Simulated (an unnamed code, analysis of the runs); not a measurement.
# Scatterers in a linear Sb chain, part 4 of 5

Wanted: T(E), conductance and thermopower of the chain with each of a few defects.

unnamed code; DFT LDA, plane waves, PAW; relaxation of a chain's period (the session's first sound run).

So far, transmission at the energy nearest the Fermi level, one spin: step 5 (the open system, defect one Sb replaced by C) 2.36. Also channels at the energy nearest the Fermi level, one spin: step 3 (bands of the perfect wire) 3.

### Step 7. The open system, defect one atom moved sideways, not relaxed

This step: DFT LDA, plane waves, PAW; transmission of a junction in a chain (unnamed code).

System of this step: linear Sb chain, one atom moved sideways, not relaxed. The cell holds 12 atoms: 12 Sb. Cell: a = 7.500 Å, b = 7.500 Å, c = 31.850 Å, α = 90.0°, β = 90.0°, γ = 90.0°. Regions: held atoms, 8 atoms (8 Sb); free atoms, 4 atoms (4 Sb). Vacuum lies along a and b. The structure's axis is c.

The transmission is computed for this geometry in the same way.

Input file input.yaml:

```yaml
crystal:
  lattice:
    - [7.5, 0.0, 0.0]
    - [0.0, 7.5, 0.0]
    - [0.0, 0.0, 31.8502781646]
  atoms:
    - { symbol: Sb, position: [0.5, 0.5, 0.0] }
    - { symbol: Sb, position: [0.5, 0.5, 0.083333333] }
    - { symbol: Sb, position: [0.5, 0.5, 0.166666667] }
    - { symbol: Sb, position: [0.5, 0.5, 0.25] }
    - { symbol: Sb, position: [0.5, 0.5, 0.333333333] }
    - { symbol: Sb, position: [0.5, 0.5, 0.416666667] }
    - { symbol: Sb, position: [0.553333333, 0.5, 0.5] }
    - { symbol: Sb, position: [0.5, 0.5, 0.583333333] }
    - { symbol: Sb, position: [0.5, 0.5, 0.666666667] }
    - { symbol: Sb, position: [0.5, 0.5, 0.75] }
    - { symbol: Sb, position: [0.5, 0.5, 0.833333333] }
    - { symbol: Sb, position: [0.5, 0.5, 0.916666667] }
kpoints:
  mp_grid: { grid: [1, 1, 4] }
scf:
  occupations: { method: fermi_dirac, width: 0.05 }
hamiltonian:
  xc: lda
output:
  transmission:
    e_range: [-2, 2]
    de: 0.035
    kmesh: [1, 1]
    reduced_basis: true
    leads: [[11, 0]]
  dos: { projected: true, e_range: [-4, 3] }
  write_potential: true
  write_density: true
  volumetric_format: npy
```

The run is started by

```bash
$ dft run input.yaml --threads 4 --pin off --max-ram 8192MiB --backend cpu --events-out ev --progress --plain --runs-dir out
```

Numbers of over 12 decimals in the logs are rounded to 6 here.

What it wrote:

```text
[...]
Crystal: 12 atoms, lattice volume = 1791.578 Å³
Basis set: ecut = 420 eV, 35075 PW (Γ)
Bands: 108, of which v1, the nominal top of the filled ones, is band 90 counted from 1 (89 counted from 0)
Symmetry: 4 space group operations
[...]
k-points: 3 of 4
[...]
SCF iter   1: F=—  HF=-76012.106237 eV  |F-HF|=—  |Δ(HF+E_count)|=         —  Δρ=3.63e-3  dr2=1.51e-1  ethr=1.77e-3  ⟨swp⟩=6.0  Hψ=1168  notcnv=0  defer=7
[...]
SCF iter   7: F=-76012.066560 eV  HF=-76012.066560 eV  |F-HF|=2.38e-8  |Δ(HF+E_count)|=   1.64e-7  Δρ=1.51e-6  dr2=4.62e-8  ethr=5.56e-11  ⟨swp⟩=11.3  Hψ=1212  notcnv=0
SCF 1 converged in 7 iterations: F = -76012.066560 eV  dr2 = 4.62e-8
[...]
transmission: 40 of 240 steps passed
transmission: 80 of 240 steps passed
[...]
transmission: 240 of 240 steps passed
[...]
SCF converged after 7 iterations
Free energy (F): -76012.066560 eV
[...]
Internal energy: -76011.980961 eV  (E = F + TS)
E sigma→0 (E₀):  -76012.023760 eV
Entropy (-TS):   -0.085599 eV (-7.133 meV/atom)
Fermi energy:    -2.112901 eV
[...]
--- Band table (eV) ---
  k-point 0: bands = [... 86 lower, -2.6049, -2.5348, -2.5336, -2.2392, -2.2245, -1.5541, -1.5477, -1.5363, ... 14 higher]
  k-point 1: bands = [... 86 lower, -2.7500, -2.6751, -2.3404, -2.3038, -1.8181, -1.8056, -1.6427, -1.2731, ... 14 higher]
  k-point 2: bands = [... 86 lower, -2.9415, -2.9134, -2.0867, -2.0787, -2.0624, -2.0582, -1.1465, -1.1048, ... 14 higher]
--- Transmission ---
  basis      : 497 plane waves across, 40 finite elements along
  points     : 1, standing for a mesh of 1 x 1
[...]
filled         : 11.7 meV under the level at which it is neutral
    channels       : 3.000000e0 a spin
[...]
junction   : crystal 0 to crystal 0, 0.63 to 29.83 Å
    transmission   : 2.998459e0 a spin
[...]
conductance    : 4.1302e14 S/m² at 300 K (4.1302e14 on every other energy)
[...]
resistance     : 1.2641e-6 Ω µm² beyond half of each lead's own
```

Run time: 43 s. Hardware: 4 threads of Intel Xeon Platinum 8375C at 2.90GHz (Ice Lake), shared host; peak memory 2.4 GiB; 2.6 min of CPU time.

Numbers from this step:

| Item | Value |
| --- | --- |
| energy at zero smearing | -76012.0238 eV |
| transmission at the energy nearest the Fermi level, one spin | 2.998 |
| step of the lead's Hamiltonian | 2.9 meV |
| conductance of the junction | 2.998 G₀ |

Transmission, one spin against energy, zero at the Fermi level:

```csv
energy (eV),"transmission, one spin"
-2.000,0.963
-1.895,0.927
-1.790,2.21
-1.685,2.64
-1.615,2.74
-1.510,2.83
-1.405,2.89
-1.300,2.92
-1.195,2.94
-1.090,2.96
-0.985,2.97
-0.915,2.98
-0.810,2.98
-0.705,2.99
-0.600,2.99
-0.495,3.00
-0.390,3.00
-0.285,3.00
-0.215,3.00
-0.110,3.00
-0.040,3.00
-0.005,3.00
0.100,3.00
0.205,3.00
0.310,3.00
0.415,2.99
0.485,2.99
0.590,2.99
0.695,2.99
0.800,2.99
0.905,2.98
1.010,2.98
1.115,2.98
1.185,2.97
1.290,2.97
1.395,2.96
1.500,2.94
1.605,2.93
1.710,2.90
1.815,2.87
1.885,2.83
```

Open channels of the lead, one spin against energy, zero at the Fermi level:

energy (eV), open channels of the lead, one spin and a bar from the least value:
```
   -2.000       1.00 
   -1.895       1.00 
   -1.790       3.00 ##############################
   -1.685       3.00 ##############################
   -1.615       3.00 ##############################
   -1.510       3.00 ##############################
   -1.405       3.00 ##############################
   -1.300       3.00 ##############################
   -1.195       3.00 ##############################
   -1.090       3.00 ##############################
   -0.985       3.00 ##############################
   -0.915       3.00 ##############################
   -0.810       3.00 ##############################
   -0.705       3.00 ##############################
   -0.600       3.00 ##############################
   -0.495       3.00 ##############################
   -0.390       3.00 ##############################
   -0.285       3.00 ##############################
   -0.215       3.00 ##############################
   -0.110       3.00 ##############################
   -0.005       3.00 ##############################
    0.100       3.00 ##############################
    0.205       3.00 ##############################
    0.310       3.00 ##############################
    0.415       3.00 ##############################
    0.485       3.00 ##############################
    0.590       3.00 ##############################
    0.695       3.00 ##############################
    0.800       3.00 ##############################
    0.905       3.00 ##############################
    1.010       3.00 ##############################
    1.115       3.00 ##############################
    1.185       3.00 ##############################
    1.290       3.00 ##############################
    1.395       3.00 ##############################
    1.500       3.00 ##############################
    1.605       3.00 ##############################
    1.710       3.00 ##############################
    1.815       3.00 ##############################
    1.885       3.00 ##############################
```

Projected DOS an atom over height of the atomic layer and energy from the Fermi level. Layers: Sb Sb Sb Sb Sb Sb Sb Sb Sb Sb Sb Sb (hydrogen named only where alone); broadened by a Gaussian of 0.15 eV, since few k-points sample the long cell.

Values in states/eV, 22 rows by 12 columns, each cell a mean:
```
0.88 0.80 0.69 0.72 0.85 0.89 0.85 0.89 0.85 0.72 0.69 0.80
0.67 0.64 0.58 0.60 0.66 0.66 0.65 0.66 0.66 0.60 0.58 0.64
0.68 0.77 0.79 0.70 0.74 0.80 0.78 0.80 0.74 0.70 0.79 0.77
0.73 0.79 0.83 0.74 0.74 0.83 0.82 0.83 0.74 0.74 0.83 0.79
0.72 0.66 0.68 0.72 0.65 0.70 0.77 0.70 0.65 0.72 0.68 0.66
0.82 0.77 0.79 0.81 0.77 0.81 0.86 0.81 0.77 0.81 0.79 0.77
0.84 0.86 0.83 0.87 0.84 0.85 0.92 0.85 0.84 0.87 0.83 0.86
0.73 0.78 0.73 0.78 0.74 0.76 0.83 0.76 0.74 0.78 0.73 0.78
0.96 0.99 0.95 1.00 0.96 0.98 1.09 0.98 0.96 1.00 0.95 0.99
1.08 0.96 1.03 1.03 0.97 1.06 1.08 1.06 0.97 1.03 1.03 0.96
1.13 1.14 1.21 1.11 1.10 1.25 1.28 1.25 1.10 1.11 1.21 1.14
1.44 1.49 1.45 1.35 1.52 1.60 1.52 1.60 1.52 1.35 1.45 1.49
2.12 2.08 2.05 2.16 2.24 2.01 1.80 2.01 2.24 2.16 2.05 2.08
1.58 1.59 1.63 1.62 1.50 1.27 1.16 1.27 1.50 1.62 1.63 1.59
0.38 0.38 0.36 0.35 0.36 0.38 0.42 0.38 0.36 0.35 0.36 0.38
0.18 0.16 0.14 0.13 0.15 0.20 0.24 0.20 0.15 0.13 0.14 0.16
0.13 0.13 0.12 0.12 0.13 0.15 0.17 0.15 0.13 0.12 0.12 0.13
0.12 0.13 0.16 0.17 0.16 0.15 0.16 0.15 0.16 0.17 0.16 0.13
0.14 0.15 0.17 0.18 0.18 0.18 0.18 0.18 0.18 0.18 0.17 0.15
0.13 0.14 0.15 0.17 0.19 0.20 0.21 0.20 0.19 0.17 0.15 0.14
0.15 0.15 0.15 0.16 0.17 0.18 0.18 0.18 0.17 0.16 0.15 0.15
0.23 0.23 0.21 0.19 0.17 0.15 0.15 0.15 0.17 0.19 0.21 0.23
```
Columns: height of the atomic layer (Å) from 0 to 29.2; rows upwards: energy from the Fermi level (eV) from -3.98 to 1.47.

The conductance is 3.00 G₀, with 3 channels a spin open in the lead. The lead's Hamiltonian steps by 2.9 meV, which the program lets pass, though it counts in the error estimate.

### Step 8. Landauer integrals

This step: Landauer integrals over the computed T(E), interpolated linearly between its energies (analysis of the runs above).

This step gave:

- conductance at 300 K, interpolated from T(E): 2.998 G₀
- thermopower at 300 K: 0.002581 μV/K
- Lorenz number over L0: 0.9994

T(E) held rigid; rough near sharp steps of T(E). Conductance at 300 K against shift of the leads' level:

```csv
shift of the leads' level (eV),conductance at 300 K (G₀)
-1.65,2.68
-1.55,2.80
-1.40,2.89
-1.30,2.92
-1.20,2.94
-1.10,2.96
-0.95,2.97
-0.85,2.98
-0.75,2.99
-0.65,2.99
-0.50,3.00
-0.40,3.00
-0.30,3.00
-0.15,3.00
-0.05,3.00
0.05,3.00
0.15,3.00
0.30,2.99
0.40,2.99
0.50,2.99
0.65,2.99
0.75,2.99
0.85,2.99
0.95,2.98
1.10,2.98
1.20,2.97
1.30,2.96
1.40,2.96
1.55,2.94
1.65,2.92
```

T(E) held rigid; rough near sharp steps of T(E). The thermopower at 300 K by shift of the leads' level:

shift of the leads' level (eV), thermopower at 300 K (μV/K) and a bar from the least value:
```
     -1.6      -3.18 
     -1.4      -1.03 ##################
     -1.2      -0.46 ######################
     -1.0      -0.25 ########################
     -0.8      -0.15 #########################
     -0.6      -0.07 #########################
     -0.4      -0.03 ##########################
     -0.2      -0.01 ##########################
      0.0       0.00 ##########################
      0.2       0.03 ##########################
      0.4      -0.17 #########################
      0.6       0.04 ##########################
      0.8       0.06 ###########################
      1.0       0.09 ###########################
      1.2       0.15 ###########################
      1.4       0.26 ############################
      1.6       0.49 ##############################
```

The two levels move by half the bias each and T(E) is held rigid. Table of current from the zero-bias T(E) by bias:

```csv
bias (V),current from the zero-bias T(E) (μA)
0.000,0
0.100,23.2
0.200,46.5
0.300,69.7
0.400,92.9
0.500,116
0.600,139
0.700,163
0.800,186
0.900,209
1.000,232
1.100,255
1.200,279
1.300,302
1.400,325
1.500,348
1.600,371
1.700,394
1.800,417
1.900,440
2.000,464
```

The thermopower is 0.00258 μV/K. The Lorenz ratio is 1.00, where the Wiedemann-Franz law gives 1. Moving the level by up to 0.1 eV either way gives -0.0022 to 0.0074 μV/K.

### Step 9. Relaxing the junction, 14 atoms

This step: DFT LDA, plane waves, PAW; relaxation of a junction in a chain, ends held (unnamed code).

System of this step: linear Sb chain, OH placed at the side, bridge site. The cell holds 14 atoms: 12 Sb, 1 O and 1 H. Cell: a = 7.500 Å, b = 7.500 Å, c = 31.850 Å, α = 90.0°, β = 90.0°, γ = 90.0°. Regions: held atoms, 7 atoms (7 Sb); free atoms, 7 atoms (5 Sb, 1 O and 1 H). Vacuum lies along a and b. The structure's axis is c.

7 atoms at the defect are free to relax, while 7 stay where the perfect chain has them, so that the ends still repeat as a lead.

Input file input.yaml:

```yaml
crystal:
  lattice:
    - [7.5, 0.0, 0.0]
    - [0.0, 7.5, 0.0]
    - [0.0, 0.0, 31.8502781646]
  atoms:
    - { symbol: Sb, position: [0.5, 0.5, 0.0] }
    - { symbol: Sb, position: [0.5, 0.5, 0.083333333] }
    - { symbol: Sb, position: [0.5, 0.5, 0.166666667] }
    - { symbol: Sb, position: [0.5, 0.5, 0.25] }
    - { symbol: Sb, position: [0.5, 0.5, 0.333333333] }
    - { symbol: Sb, position: [0.5, 0.5, 0.416666667] }
    - { symbol: Sb, position: [0.5, 0.5, 0.5] }
    - { symbol: Sb, position: [0.5, 0.5, 0.583333333] }
    - { symbol: Sb, position: [0.5, 0.5, 0.666666667] }
    - { symbol: Sb, position: [0.5, 0.5, 0.75] }
    - { symbol: Sb, position: [0.5, 0.5, 0.833333333] }
    - { symbol: Sb, position: [0.5, 0.5, 0.916666667] }
    - { symbol: O, position: [0.5, 0.701463929, 0.540586773], spin: 0.3 }
    - { symbol: H, position: [0.5, 0.830797263, 0.556285223] }
magnetization:
  spin_polarized: true
kpoints:
  mp_grid: { grid: [1, 1, 2] }
scf:
  occupations: { method: fermi_dirac, width: 0.05 }
hamiltonian:
  xc: lda
relax:
  constraints: [{ sites: [0, 1, 2, 3, 9, 10, 11] }]
  f_tol: 0.03
  max_steps: 40
```

What it wrote:

```text
Engine: dft, x86_64-unknown-linux-gnu
Pseudopotentials: kind: paw
Pseudopotential: Sb, paw, valence charge 15, recommended cutoff 420 eV (normal), Sb.paw
Pseudopotential: O, paw, valence charge 6, recommended cutoff 420 eV (normal), O.paw
Pseudopotential: H, paw, valence charge 1, recommended cutoff 420 eV (normal), H.paw
Functional definition: SPW92
  exchange = slater_x
  correlation = pw_c
Crystal: 14 atoms, lattice volume = 1791.578 Å³
Basis set: ecut = 420 eV, 35075 PW (Γ)
Bands: 113, of which v1, the nominal top of the filled ones, is band 94 counted from 1 (93 counted from 0)
Symmetry: 2 space group operations
Space group: Pm (ITA 6), of the structure as read, at distance tolerance 1.2e-4 Å
Magnetic group: BNS 6.18 (UNI 25), of the structure as read, at distance tolerance 1.2e-4 Å
k-points: 2
Non-local potential: Sb, projectors of the file, l = 0: 2, l = 1: 2, l = 2: 2, l = 3: 2
Non-local potential: O, projectors of the file, l = 0: 2, l = 1: 2, l = 2: 1
Non-local potential: H, projectors of the file, l = 0: 2, l = 1: 1
PAW form: soft (Blöchl's): semilocal exchange-correlation on the pseudo side does not see the compensation charge
PAW frozen core: Sb, regenerated for the run's functional, and the local potential with it (the file was generated under x = pbe(κ = 0.804, μ = 0.219515), c = pbe(β = 0.066725))
PAW frozen core: O, regenerated for the run's functional, and the local potential with it (the file was generated under x = pbe(κ = 0.804, μ = 0.219515), c = pbe(β = 0.066725))
PAW one-centre angular grid: Sb, 590 points (default); XC on 64 Gauss nodes
PAW one-centre angular grid: O, 110 points (default); XC on 64 Gauss nodes
PAW one-centre angular grid: H, 110 points (default); XC on 64 Gauss nodes
Initial density: superposition of atomic densities (neutral atoms: chi_scale 0, normalization atom)
Starting moments: Σ|m| = 0.3 μB on 1 of 14 sites
Initial wavefunctions: pseudopotential atomic-orbital guess
Functional: x = slater, c = lda
SCF iter   1: F=—  HF=-76583.232431 eV  |F-HF|=—  |Δ(HF+E_count)|=         —  Δρ=1.06e-2 (↑7.59e-3 ↓1.06e-2)  dr2=7.66e0  dr2_m=5.92e-2  M=0.025 μB ∫|m|=0.079 μB  β_m=0.30  ethr=3.10e-3  ⟨swp⟩=6.5  Hψ=1686  notcnv=0  defer=13
preconditioner: auto → LDOS  [metal: Δε(μ)=0.106 eV  Ē_g=6.885 eV  σ=0.050 eV  W_gap=0.47  n_scr=182 (ndim 8)  ℏωp=7.0 eV  f_vac=0.625  D(μ)=10.74/eV (n_scr^D=38)]
spin=Collinear: LDOS preconditioning applied to the charge; magnetization (m = ρ↑ − ρ↓) channel mixes plain (no charge-response kernel on spin).
SCF iter   2: F=—  HF=-76581.811136 eV  |F-HF|=—  |Δ(HF+E_count)|=    1.42e0  Δρ=6.20e-3 (↑4.24e-3 ↓6.20e-3)  dr2=2.75e0  dr2_m=3.03e-2  M=0.020 μB ∫|m|=0.066 μB  β_m=0.30  ethr=3.10e-3  ⟨swp⟩=2.0  Hψ=704  notcnv=0  defer=26
[...]
relax step  40: F+E_penalty+E_count = -76585.48291337 eV  Δ(F+E_penalty+E_count) = -1.685e-1 eV  max|allowed force component| = 5.408e-1 eV/Å  Δτ_max = 0.1994 Å  (27 SCF iters, accepted)
Step failed. What follows is not a result of the run: it is the report of the last solve that finished, which converged after 27 SCF iterations.
Magnetization: 0.0000 μB (93.5000 up, 93.5000 down)
Absolute magnetization: 0.0000 μB (∫|ρ↑−ρ↓|, with the PAW one-centre terms)
Spin contamination: 0.0000 ħ² per cell (⟨S²⟩ above its minimum at these occupations)
Per-site moments (μB) at R_I (Å): [(-2.2073631152902355e-7, 1.094853), (1.3344177211273138e-7, 1.094853), (4.159013121807541e-8, 1.094853), (-2.5753514179909985e-7, 1.094853), (7.915016135736598e-6, 1.157179), (6.0362813480900496e-6, 1.103783), (-5.474063996855877e-7, 1.103783), (1.3002405312211082e-7, 0.815578), (-3.4532618707590804e-7, 1.101982), (4.6608082053309004e-7, 1.094853), (-3.801549949506561e-7, 1.094853), (3.9710010879679113e-7, 1.094853), (1.5800370999417797e-7, 0.401763), (-1.7434021424098414e-8, 0.401763)]
Free energy (F): -76585.482913 eV
Harris-Foulkes:  -76585.482913 eV  (|F-HF|=2.01e-9)
Internal energy: -76585.390958 eV  (E = F + TS)
E sigma→0 (E₀):  -76585.436936 eV
Entropy (-TS):   -0.091955 eV (-6.568 meV/atom)
Fermi energy:    -1.892827 eV
--- Per-component energies (eV) ---
  E_band       = -4138.797385
  E_kinetic    = 2675.394644
  E_local      = -46373.041475  (includes V_loc(G=0)·N_el)
  E_nonlocal   = 4447.134839
  E_hartree    = 21168.199962
  E_xc         = -1717.226224
  E_vxc        = -1248.318052  (∫ρ·V_xc dr)
  E_paw        = -53264.424663  (= ΣΔE_a)
  E_vpaw       = -5976.369581  (= ΣTr[D̂ρ^β])
  E_aug_tail   = 0.001270  (compensation charges beyond the density's cutoff)
  E_ewald      = -3528.232115
  E_core_change = 6.802804  (= ΣΔE_core)
  E_smearing   = -0.091955  (= −TS)
  E_closure    = -0.000000  (closes the sum)
  Σ components = -76585.482913   (vs F -76585.482913, Δ=0.00e0)
--- Forces (eV/Å), atoms counted from 1 ---
  atom   1  Sb     0.00000000    -0.06004016     0.15327911
  atom   2  Sb     0.00000000     0.04738945    -0.06722830
  atom   3  Sb     0.00000000     0.03758801    -0.63446753
  atom   4  Sb     0.00000000     0.00412876     1.13313163
  atom   5  Sb     0.00000000    -0.07321382     0.36110993
  atom   6  Sb     0.00000000     0.13830327    -0.54081116
  atom   7  Sb     0.00000000    -0.12391206    -0.31728522
  atom   8  Sb     0.00000000     0.03164605     0.00955402
  atom   9  Sb     0.00000000     0.01074271     0.04621321
  atom  10  Sb     0.00000000    -0.18125197    -0.00873994
  atom  11  Sb     0.00000000    -0.00241331    -0.38396534
  atom  12  Sb     0.00000000     0.07529229     0.18026443
  atom  13  O      0.00000000     0.06425951     0.06575781
  atom  14  H      0.00000000     0.03149485     0.00336753
  max |Σ_I F_I| component: 1.80e-4 eV/Å
End of that report.
Error: geometry relaxation did not converge after 40 steps: max|allowed force component| = 5.41e-1 eV/Å (threshold 3.0e-2). Raise `relax.max_steps` over both its present limit and 40, loosen `relax.f_tol`, or start from a geometry closer to equilibrium. Where this run's directory can be resumed (`checkpoint.write`), a resume goes on for up to `relax.max_steps` more
[key lines of the parts left out:]
The SCF converged. Along the directions that its mixing steps explored, a Ritz value of the dielectric operator 1 − χ₀K read negative at each of the l
```

It took 11 min on 4 threads; peak memory 3.6 GiB.

The run stopped without converging, so none of its numbers is a property of the system.

The program's message: “Error: geometry relaxation did not converge after 40 steps: max|allowed force component| = 5.41e-1 eV/Å (threshold 3.0e-2). Raise `relax.max_steps` over both its present limit and 40, loosen `relax.f_ …”

(Continued in part 5 of 5.)

[Logs are printed without paths, hosts, clocks, repeated set-up lines and the standing remarks that a program may print on its own settings, such as how far it seeks lower states.]

[Hosts, paths, dates, database ids (printed as entryN), source tags and the programs' standing remarks are cut or masked in the printed files.]
